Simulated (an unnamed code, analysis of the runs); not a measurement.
# (CH2)10 chain with amine ends, between Au electrodes: current against bias, fitted and tested on a withheld row

System: (CH2)10 chain with amine ends, between Au electrodes, 47 Au, 2 N, 10 C and 24 H in the cell. Electrodes: Au; the apex atoms were set 17.395 Å apart; the free molecule is NCCCCCCCCCCN. Cell as run: a = 8.825, b = 8.825, c = 31.470 Å, angles 90.0, 90.0, 60.0°, 83 atoms. From the study “(CH2)10 chain with amine ends, between Au (111) faces with adatoms”.

Method: DFT PBE, plane waves, PAW; relaxation of a junction, electrodes held but for their tips; Landauer integrals over the computed T(E), interpolated linearly between its energies (unnamed code). Semilocal functionals put a molecule's frontier levels too near the Fermi level, so conductances off resonance usually come out too high. The mesh of 4 × 4 points across the current is coarse: where the lead's channel count steps, T(E) can show bumps that belong to the mesh. The free region is short: held atoms still bear up to 0.5 eV/Å after a relaxation. Spin-orbit coupling is left out, which matters for the bands of heavy atoms. A cell with an odd number of electrons ran without spin; a level of the scatterer near the Fermi level could split if spin were allowed. The cutoff lies under the value recommended for these files.

Current from the zero-bias T(E). The two levels move by half the bias each and T(E) is held rigid.

The table, with one value held back:

```csv
bias (V),current (μA)
0,0.000000
0.1,?
0.2,0.000098
0.3,0.000149
0.4,0.000203
0.5,0.000261
0.6,0.000316
0.7,0.000363
0.8,0.000407
```

Fit the rows given and predict the current at bias = 0.1 V.

**Law.** With a transmission fixed at zero bias and a window split evenly, the current is odd in the bias: the first term is the conductance and the next ones follow the change of the transmission across the window. In symbols, I = c1 V + c3 V³ + c5 V⁵, with current in μA.

**Fit.** Least squares on 7 rows gives c1 = 4.8184e-4, c3 = 2.1752e-4 and c5 = -2.7656e-4.

```csv
bias (V),computed,fit,computed − fit
0.2,0.000098,0.0000980,0.0000000
0.3,0.000149,0.0001498,-0.0000008
0.4,0.000203,0.0002038,-0.0000008
0.5,0.000261,0.0002595,0.0000015
0.6,0.000316,0.0003146,0.0000014
0.7,0.000363,0.0003654,-0.0000024
0.8,0.000407,0.0004062,0.0000008
```

In this fit the linear term is a conductance of 6.2e-6 G₀ (G₀ = 77.48 μS).

**Prediction.** At bias = 0.1 V the law predicts 0.0000484 μA. The computed value is 0.000049 μA, within one unit of its last digit of the prediction. The row lies between zero, where the law vanishes, and the first fitted row, so this is an interpolation. The miss is of the size of the rounding of the printed values.

The run (unnamed code, SCF, transmission and DOS, PBE, H24Au47C10N2, 83 atoms, k-mesh 4×4×1, cutoff 420 eV) took 84 min on 16 threads of Arm Neoverse N1, shared host.

[Logs are printed without paths, hosts, clocks, repeated set-up lines and the standing remarks that a program may print on its own settings, such as how far it seeks lower states.]

[Hosts, paths, dates, database ids (printed as entryN), source tags and the programs' standing remarks are cut or masked in the printed files.]
